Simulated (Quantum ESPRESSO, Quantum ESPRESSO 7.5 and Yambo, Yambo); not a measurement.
# MoSe2 (2H monolayer): Bethe-Salpeter spectra with Yambo

Wanted: excitons and ε₂ of MoSe2 (2H monolayer), with cost.

Method: PBE and many-body steps on it, plane waves, in Quantum ESPRESSO 7.5 and Yambo 5.3.0.

## 1. The structure

The cell holds 3 atoms: 1 Mo and 2 Se. Cell: a = 3.321 Å, b = 3.321 Å, c = 16.000 Å, α = 90.0°, β = 90.0°, γ = 120.0°. Vacuum lies along c.

The structure was relaxed with PBE. The runs that relaxed it are not among those shown.

## 2. Empty states on the mesh, 6×6×1 mesh, 102 bands

This step: Quantum ESPRESSO 7.5; DFT, PBE, plane waves, norm-conserving pseudopotentials.

The sums over transitions need many empty states on a uniform mesh; this step solves for them.

Input file pw.in:

```
&control
  calculation = 'nscf'
  prefix = 'x'
  outdir = 'o'
  pseudo_dir = 'pseudo'
/
&system
  ibrav = 0
  nat = 3
  ntyp = 2
  ecutwfc = 104.0
  nbnd = 102
  force_symmorphic = .true.
/
&electrons
  conv_thr = 1e-9
  electron_maxstep = 80
  diago_full_acc = .true.
  diago_thr_init = 5e-6
/
ATOMIC_SPECIES
  Mo 95.95 Mo.upf
  Se 78.971 Se.upf
CELL_PARAMETERS angstrom
  3.3211704779 0.0000000000 0.0000000000
  -1.6605852390 2.8762180041 0.0000000000
  0.0000000000 0.0000000000 16.0000000000
ATOMIC_POSITIONS crystal
  Mo 0.3333333333 0.6666666667 0.5000000000
  Se 0.6666666667 0.3333333333 0.6043208379
  Se 0.6666666667 0.3333333333 0.3956791621
K_POINTS automatic
  6 6 1 0 0 0
```

Launch:

```bash
$ OMP_NUM_THREADS=1 mpirun -n 8 pw.x -nk 4 -in pw.in > pw.out
```

Log:

```text
Program PWSCF v.7.5 starts

     This program is part of the open-source Quantum ESPRESSO suite
     for quantum simulation of materials; please cite
         "P. Giannozzi et al., J. Phys.:Condens. Matter 21 395502 (2009);
         "P. Giannozzi et al., J. Phys.:Condens. Matter 29 465901 (2017);
         "P. Giannozzi et al., J. Chem. Phys. 152 154105 (2020);
     in publications or presentations arising from this work. More details at

     Atomic positions and unit cell read from directory:
     o/x.save/

     Message from routine setup:
[...]
29.3328  29.3630  29.4576  30.1208  30.2036  30.4066  30.8993  31.0685
    31.2270  31.7941  32.4123  32.5022  32.8128  33.4243  33.4802  33.6097
    33.6778  34.6062  35.1281  35.3348  35.4322  36.2222

          k = 0.0000-0.5774 0.0000 ( 18516 PWs)   bands (ev):

     [... further k-points ...]

     highest occupied, lowest unoccupied level (ev):     1.9970    3.4435

     XML data file, pseudopotentials, collected wavefunctions

=------------------------------------------------------------------------------=
   JOB DONE.
=------------------------------------------------------------------------------=
```

Elapsed: 23 s, on 8 MPI ranks of Arm Neoverse V1, shared host; peak memory 1.3 GiB.

Numbers from this step:

* gap: 1.446 eV
* k of the valence top: 0.3333, 0.3333, 0
* k of the conduction bottom: 0.3333, 0.3333, 0
* least direct gap: 1.446 eV
* k points computed: 7
* lowest point of the top converged band, above the valence top: 31.80 eV

On this mesh the gap is 1.446 eV.

The density comes from a self-consistent run that is not shown.

## 3. Conversion and set-up

This step: Yambo 5.3.0; conversion and set-up on PBE, plane waves, norm-conserving pseudopotentials.

The states are converted to the many-body program's format and the q mesh is built.

Launch:

```bash
$ (cd o/x.save; p2y > p2y.log; mv SAVE ../..); yambo > setup.log
```

Log:

```text
 Yambo, version 5.3.0

 [02] CORE Variables Setup
 =========================

  [02.01] Unit cells
  ==================

  Cell kind             :  HCP
  Atoms in the cell     :  Mo  Se
  number of Mo atoms    :  1
  number of Se atoms    :  2

  List of atomic masses
  Mass of Mo    :  95.95000
  Mass of Se    :  78.97100

  List of atomic coordinates    : [cc]
  Mo1       : -0.37680E-09   3.6235       15.118      order 1
  Se1       :   3.13805   1.81175  18.27201  order 2
  Se2       :   3.13805   1.81175  11.96360  order 3

[...]
BZ  Q-points                                      :   36

 K/Q-points units:
 rlu = crystal or reduced units; cc = cartesian coordinates; iku = interal k-units

 Q [1]          [rlu]:  0.000000  0.000000  0.000000
 Q [2]          [rlu]:  0.17185E-16  0.16667       0.0000
 Q [3]          [rlu]:  0.34369E-16  0.33333       0.0000
 Q [4]          [rlu]: -0.51554E-16 -0.50000       0.0000
 Q [5]          [rlu]:  0.166667  0.166667  0.000000
 Q [6]          [rlu]:  0.166667  0.333333  0.000000
 Q [7]          [rlu]:  0.333333  0.333333  0.000000

  [03.01] X indexes
  =================

   [03.01.01] Sigma indexes
   ========================

 [06] Game Over & Game summary
```

## 4. Screening and self-energy, 6×6×1 mesh, 102 bands, screening to 108.8 eV

Now the one-shot GW correction: screening in the RPA, then the self-energy of the levels asked for.

This step: G0W0 on PBE, plane waves, norm-conserving pseudopotentials.

Input file gw1.in:

```
HF_and_locXC
gw0
dyson
ppa
em1d
rim_cut
rim_w
RandQpts= 3000000
RandGvec= 100 RL
CUTGeo= "slab z"
RandGvecW= 9 RL
EXXRLvcs= 104 Ry
VXCRLvcs= 416 Ry
Chimod= "HARTREE"
% BndsRnXp
 1 | 102 |
%
NGsBlkXp= 8 Ry
% LongDrXp
 1 | 1 | 0 |
%
% GbndRnge
 1 | 102 |
%
DysSolver= "n"
ExtendOut
PPAPntXp= 27.21138 eV
% QPkrange
 7 | 7 | 30 | 33 |
 1 | 1 | 30 | 33 |
%
```

Launch:

```bash
$ OMP_NUM_THREADS=2 mpirun -n 4 yambo -F gw1.in -J gw1 -C gw1 > gw1.log
```

Log:

```text
 Yambo, version 5.3.0

 [02] CORE Variables Setup
 =========================

  [... cell, symmetries and grids as in the set-up ...]

  [02.05] Energies & Occupations
  ==============================

  [X] === General ===
  [X] Electronic Temperature                        :  0.000000  0.000000 [eV K]
  [X] Bosonic    Temperature                        :  0.000000  0.000000 [eV K]
  [X] Finite Temperature mode                       : no
  [X] El. density                                   :  0.40566E+24 [cm-3]
[...]
QP @ state[ 1 ] b range                          :   30   33
  QP @ state[ 2 ] K range                          :   7   7
  QP @ state[ 2 ] b range                          :   30   33
  GF energies kind                                 : Perdew, Burke & Ernzerhof(X)+Perdew, Burke & Ernzerhof(C)
  GF WF`s kind                                     : Perdew, Burke & Ernzerhof(X)+Perdew, Burke & Ernzerhof(C)
  Xs energies kind                                 : Perdew, Burke & Ernzerhof(X)+Perdew, Burke & Ernzerhof(C)
  Xs WF`s kind                                     : Perdew, Burke & Ernzerhof(X)+Perdew, Burke & Ernzerhof(C)

 [14] Game Over & Game summary
```

Numbers from this step:

* G0W0 gap on the points computed: 2.262 eV
* starting gap on the mesh: 1.446 eV
* k of the valence top: 0.3333, 0.3333, 0
* k of the conduction bottom: 0.3333, 0.3333, 0
* least direct G0W0 gap on the computed points: 2.262 eV

The gap on the mesh goes from 1.45 eV to 2.26 eV, a correction of +0.82 eV.

The gap opens by 0.815 eV; the next steps shift the empty bands rigidly by 0.815 eV.

## 5. Excitons

Optical absorption needs the electron-hole interaction, solved here in a basis of vertical transitions on the mesh.

This step: Bethe-Salpeter equation on PBE with a scissors shift, plane waves, norm-conserving pseudopotentials.

Input file bse2.in:

```
optics
bss
bse
em1s
dipoles
rim_cut
rim_w
RandQpts= 3000000
RandGvec= 100 RL
CUTGeo= "slab z"
RandGvecW= 9 RL
Chimod= "HARTREE"
BSKmod= "SEX"
BSEmod= "resonant"
BSSmod= "d"
BSENGexx= 30 Ry
BSENGBlk= 4 Ry
% BSEQptR
 1 | 1 |
%
% BSEBands
 29 | 35 |
%
% BEnRange
 0 | 4 | eV
%
% BDmRange
 0.05 | 0.05 | eV
%
BEnSteps= 81
% BLongDir
 1 | 0 | 0 |
%
% BndsRnXs
 1 | 49 |
%
NGsBlkXs= 4 Ry
% LongDrXs
 1 | 1 | 0 |
%
% KfnQP_E
 0.815 | 1.0 | 1.0 |
%
WRbsWF
FFTGvecs= 47 Ry
```

Launch:

```bash
$ OMP_NUM_THREADS=2 mpirun -n 4 yambo -F bse2.in -J bse2 -C bse2 > bse2.log
```

Log:

```text
 Yambo, version 5.3.0

 [02] CORE Variables Setup
 =========================

  [... cell, symmetries and grids as in the set-up ...]

  [02.05] Energies & Occupations
  ==============================

  [X] === General ===
  [X] Electronic Temperature                        :  0.000000  0.000000 [eV K]
  [X] Bosonic    Temperature                        :  0.000000  0.000000 [eV K]
  [X] Finite Temperature mode                       : no
  [X] El. density                                   :  0.40566E+24 [cm-3]
  [X] Fermi Level                                   :  1.997036 [eV]

  [X] === Gaps and Widths ===
  [X] Conduction Band Min                           :  1.446419 [eV]
  [X] Valence Band Max                              :  0.000000 [eV]
  [X] Filled Bands                                  :  31
  [X] Empty Bands                                   :   32  102
  [X] Direct Gap                                    :  1.446419 [eV]
  [X] Direct Gap localized at k                     :   7
  [X] Indirect Gap                                  :  1.446419 [eV]
  [X] Indirect Gap between kpts                     :   7   7
  [X] Last valence band width                       :  0.975151 [eV]
  [X] 1st conduction band width                     :  1.376861 [eV]

 [03] Transferred momenta grid and indexing
 ==========================================

 [BZ sampling] Q-grid is User defined and/or read from the database

 IBZ Q-points                                      :   7
 BZ  Q-points                                      :   36

 K/Q-points units:
 rlu = crystal or reduced units; cc = cartesian coordinates; iku = interal k-units

 Q [1]          [rlu]:  0.000000  0.000000  0.000000
 Q [2]          [rlu]:  0.17185E-16  0.16667       0.0000
 Q [3]          [rlu]:  0.34369E-16  0.33333       0.0000
 Q [4]          [rlu]: -0.51554E-16 -0.50000       0.0000
 Q [5]          [rlu]:  0.166667  0.166667  0.000000
 Q [6]          [rlu]:  0.166667  0.333333  0.000000
 Q [7]          [rlu]:  0.333333  0.333333  0.000000

  [03.01] X + BSE indexes
  =======================

   [03.01.01] Sigma indexes
   ========================

 [04] Coloumb potential Random Integration (RIM)
 ===============================================

 Performing RIM of v_slab

  [04.01] RIM initialization
  ==========================

  * Diagonal components only detected *

  8 x (sBL volume)        :  0.053444 [a.u.]
  sBZ random points       :  3000000
  Points outside the sBZ  :  24000829
  RL volume               :  0.240497 [a.u.]
  Integrated volume       :  0.240489 [a.u.]

  [04.02] RIM integrals
  =====================

  Gamma point sphere radius             :  0.045239 [a.u.]
  Points outside the sphere             :  2398884
  [Int_sBZ(q=0) 1/q^2]*(Vol_sBZ)^(-1/3) =:  7.600010
                                 should be <:  7.795600

  Summary of Coulomb integrals for non-metallic bands |Q|[au] RIM/Bare

  Q [1] 0.100000E-4 0.974910 * Q [2] 0.192667 1.056768
  Q [5] 0.333710 1.038833 * Q [3] 0.385335 1.031752
  Q [6] 0.509750 1.019657 * Q [4] 0.578002 1.015523
  Q [7] 0.667419 1.011615
  Non-periodic chartesian directions : none
  Optical renormalization            :  30.23562 [au]
  Polarizability dimension           : length

 [05] Coloumb potential CutOffslab
 =================================

 Cut directionsZ
 Slab Cutoff:Z
 Symmetry test passed : yes

 [06] External/Internal QP corrections
 =====================================

 [QP_apply] Action to be applied: USER defined scissor

  [06.01]  QP corrections report
  ==============================

  [K+QP] === General ===
  [K+QP] Electronic Temperature                     :  0.000000  0.000000 [eV K]
  [K+QP] Bosonic    Temperature                     :  0.000000  0.000000 [eV K]
  [K+QP] Finite Temperature mode                    : no
  [K+QP] El. density                                :  0.40566E+24 [cm-3]
  [K+QP] Fermi Level                                :  0.000000 [eV]

  [K+QP] === Gaps and Widths ===
[...]
[WARNING] [r,Vnl^pseudo] included in position and velocity dipoles.

  [WARNING] In case H contains other non local terms, these are neglected

 [08] Static Dielectric Matrix
 =============================

 [WR./bse2//ndb.em1s]------------------------------------------------------------
  Brillouin Zone Q/K grids (IBZ/BZ)                :    7   36    7   36
  RL vectors                                       :   5563 [WF]
  Coulomb cutoff potential                         : slab z
  Electronic Temperature                           :  0.000000 [K]
  Bosonic    Temperature                           :  0.000000 [K]
  Static diel. fun.  energies                      : Perdew, Burke & Ernzerhof(X)+Perdew, Burke & Ernzerhof(C)
  wavefunctions                                    : Perdew, Burke & Ernzerhof(X)+Perdew, Burke & Ernzerhof(C)
  Global Gauge                                     : length
  X matrix size                                    :  115
  X band range                                     :    1   49
  X e/h energy range                               : -1.000000 -1.000000 [eV]
  X Time ordering                                  : T
  X Hxc Kernel                                     : HARTREE
  X Drude frequency                                :  0.000000  0.000000
  X poles                                          :  100.0000 [o/o]
  RL vectors in the sum                            :   5563
  [r,Vnl] included                                 : yes
  Field direction                                  :  0.707107E-5  0.707107E-5   0.00000
  BZ energy Double Grid                            : no
  BZ energy DbGd points                            : 0
  BZ Q point size factor                           : -1.000000
  X Optical Averaged directions                    : none

 [09] Bethe Salpeter Equation driver
 ===================================

 [WARNING] Coulomb cutoff at q=0. Default/Suggested Lkind= bar

  [09.01] Bethe Salpeter Equation @q1
  ===================================

   [09.01.01] Transition pre-analysis @q1
   ======================================

   [09.01.02] Transition Groups build-up @q1
   =========================================

   [BSK] Transition groups (total):  14
   [BSK] Size (resonant):   432
   [BSK]         (total):   432
   [BSK] N. of matrices :  1

   [09.01.03] Loading Dipoles @q1
   ==============================

   [09.01.04] Independent Particles properties @q1
   ===============================================

   Optical renormalization       :  30.23562 [a.u.]
   Polarizability dimension      : length

   ==========================================================

   [BSE] Exchange components :  2921
   [BSE] Correlation components :   115   455

    [09.01.05.01] RIM-W interpolation
    =================================

    [WARNING] RIM-W works only for 2D semiconductors with slab cutoff
    Found compatible q grid: 2D
    q_min[ 1 ]:  0.16667      0.85128E-11   0.0000     [rlu]
     0.166667  0.083333  0.000000 [iku]
    q_min[ 2 ]:  0.17185E-16  0.16667       0.0000     [rlu]
     0.17185E-16  0.16667       0.0000     [iku]
    G-vectors :   9
    G-vectors loaded:   63
    Number of interpolated frequencies:  1

    Evaluating coefficients q = 0

    [09.01.05.02] RIM-W integrals
    =============================

    8 x (sBL volume)        :  0.053444 [a.u.]
    sBZ random points       :  3000000
    Points outside the sBZ  :  24000829
    RL volume               :  0.240497 [a.u.]
    Integrated volume       :  0.240489 [a.u.]

    [09.01.05.03] RIM integrals
    ===========================

    Comparison between head Wc = W - v averages: < Wc > [au] RIM-W/RIM

     < -Wc [Q = 1] > 0.433085E-1 0.710031E-4 * < -Wc [Q = 2] > 0.005567 0.005363
     < -Wc [Q = 3] > 0.967971E-3 0.948743E-3 * < -Wc [Q = 4] > 0.314591E-3 0.310920E-3
     < -Wc [Q = 5] > 0.001416 0.001381 * < -Wc [Q = 6] > 0.452877E-3 0.447651E-3
     < -Wc [Q = 7] > 0.206493E-3 0.204914E-3

    Comparison between head Wc = W - v averages: < Wc > [au] RIM-W/RIM

     < -Wc [G = 1,G`=0] > 0.433085E-1 0.710031E-4 * < -Wc [G = 2,G`=0] >-0.002703 0.000000
     < -Wc [G = 3,G`=0] >-0.002703 0.000000 * < -Wc [G = 4,G`=0] > 0.145500E-5  0.00000
     < -Wc [G = 5,G`=0] > 0.145500E-5  0.00000 * < -Wc [G = 6,G`=0] > 0.180155E-3         NaN
     < -Wc [G = 7,G`=0] > 0.180155E-3  0.00000 * < -Wc [G = 8,G`=0] >-0.323053E-4  0.00000
     < -Wc [G = 9,G`=0] >-0.323053E-4  0.00000

    [09.01.05.04] Screened interaction header I/O
    =============================================

    [09.01.05.05] Main kernel loop
    ==============================

    [09.01.05.06] Wave-Function Phases
    ==================================

    [BSE] WF phases found       :  39.45578 [o/o]

   [09.01.06] BSE solver(s) @q1
   ============================

   [09.01.07] Diago Solver @q1
   ===========================

 [12] Game Over & Game summary
```

This step gave:

| Item | Value |
| --- | --- |
| transitions in the window | 432 |
| direct gap of the transition levels | 2.261 eV |
| lowest state | 1.583 eV |
| first strong exciton (over a fiftieth of the strongest listed) | 1.583 eV |
| binding of the lowest state below the direct gap | 0.6783 eV |

The lowest state lies at 1.583 eV, 0.678 eV under the direct gap.

Lines within 3 meV are set at the lowest of them, and the highest group, which the list may cut short, is left out. Lines of the exciton spectrum (strongest = 100):

| position (eV) | lines merged | strength, relative |
| --- | --- | --- |
| 1.583 | 2 | 100 |
| 2.327 | 1 | 0.1 |
| 2.352 | 2 | 76 |
| 2.365 | 2 | 11 |
| 2.395 | 1 | 0.0 |
| 2.404 | 2 | 0.5 |
| 2.407 | 2 | 4.1 |
| 2.420 | 1 | 0.1 |
| 2.433 | 1 | 0.2 |
| 2.456 | 3 | 3.3 |
| 2.466 | 1 | 0.1 |
| 2.477 | 2 | 86 |
| 2.604 | 2 | 90 |
| 2.613 | 1 | 0.1 |

Sheet polarisability (bohr); field along x; broadening 0.05 eV; transition window only. Limits: finite bands, cutoff and mesh; no spin-orbit coupling; exciton not shown settled in the k mesh. Table of Im polarisability of the sheet by photon energy; read off at these points:

| photon energy (eV) | BSE | no electron-hole interaction |
| --- | --- | --- |
| 0.00 | 0.123 | 0.0734 |
| 0.10 | 0.133 | 0.0781 |
| 0.20 | 0.146 | 0.0833 |
| 0.30 | 0.161 | 0.0891 |
| 0.45 | 0.188 | 0.0992 |
| 0.55 | 0.211 | 0.107 |
| 0.65 | 0.240 | 0.116 |
| 0.75 | 0.276 | 0.126 |
| 0.85 | 0.325 | 0.138 |
| 0.95 | 0.392 | 0.152 |
| 1.10 | 0.559 | 0.177 |
| 1.20 | 0.772 | 0.199 |
| 1.30 | 1.21 | 0.226 |
| 1.40 | 2.39 | 0.260 |
| 1.50 | 8.10 | 0.305 |
| 1.60 | 27.3 | 0.367 |
| 1.75 | 3.17 | 0.520 |
| 1.85 | 1.93 | 0.708 |
| 1.95 | 1.79 | 1.07 |
| 2.05 | 2.19 | 1.99 |
| 2.15 | 3.40 | 5.64 |
| 2.25 | 7.90 | 30.3 |
| 2.35 | 32.1 | 8.15 |
| 2.40 | 26.8 | 4.24 |
| 2.50 | 33.9 | 2.11 |
| 2.60 | 47.6 | 1.72 |
| 2.65 | 48.2 | 1.76 |
| 2.70 | 39.5 | 1.91 |
| 2.80 | 12.4 | 2.68 |
| 2.90 | 11.1 | 4.97 |
| 3.05 | 42.8 | 37.6 |
| 3.10 | 52.5 | 45.7 |
| 3.15 | 42.2 | 38.3 |
| 3.25 | 20.2 | 21.1 |
| 3.35 | 64.7 | 39.5 |
| 3.45 | 20.7 | 12.7 |
| 3.55 | 6.45 | 9.53 |
| 3.70 | 3.18 | 18.8 |
| 3.80 | 3.38 | 40.6 |
| 3.90 | 7.01 | 17.2 |
| 4.00 | 23.8 | 14.5 |

## 6. What came out

```yaml
excitons: lowest state 1.583 eV (not settled in the k mesh)
```

In words: On the 6×6×1 mesh the lowest exciton lies at 1.583 eV, 0.678 eV below the direct gap. A rigid shift treats all transitions alike. In the G0W0 table the openings from the upper filled bands to the empty bands at the same k run from +0.73 to +1.24 eV (median +0.84), where the shift is +0.81 eV, so peaks stand off by such differences. Lines within a few meV of each other can be one level split by numerical noise, or distinct levels. Screening is static and electronic alone, and only transitions inside the band window count. The many-body steps are scalar-relativistic: spin-orbit coupling is not in them.

[Paths, hosts, dates, memory and timing lines, banners, echoed tables and standing remarks are left out of the program output.]

[Logs are printed without paths, hosts, clocks, repeated set-up lines and the standing remarks that a program may print on its own settings, such as how far it seeks lower states.]

[Runs of the session that timed out or met a known fault of the program may be left out.]

[Hosts, paths, dates, database ids (printed as entryN), source tags and the programs' standing remarks are cut or masked in the printed files.]
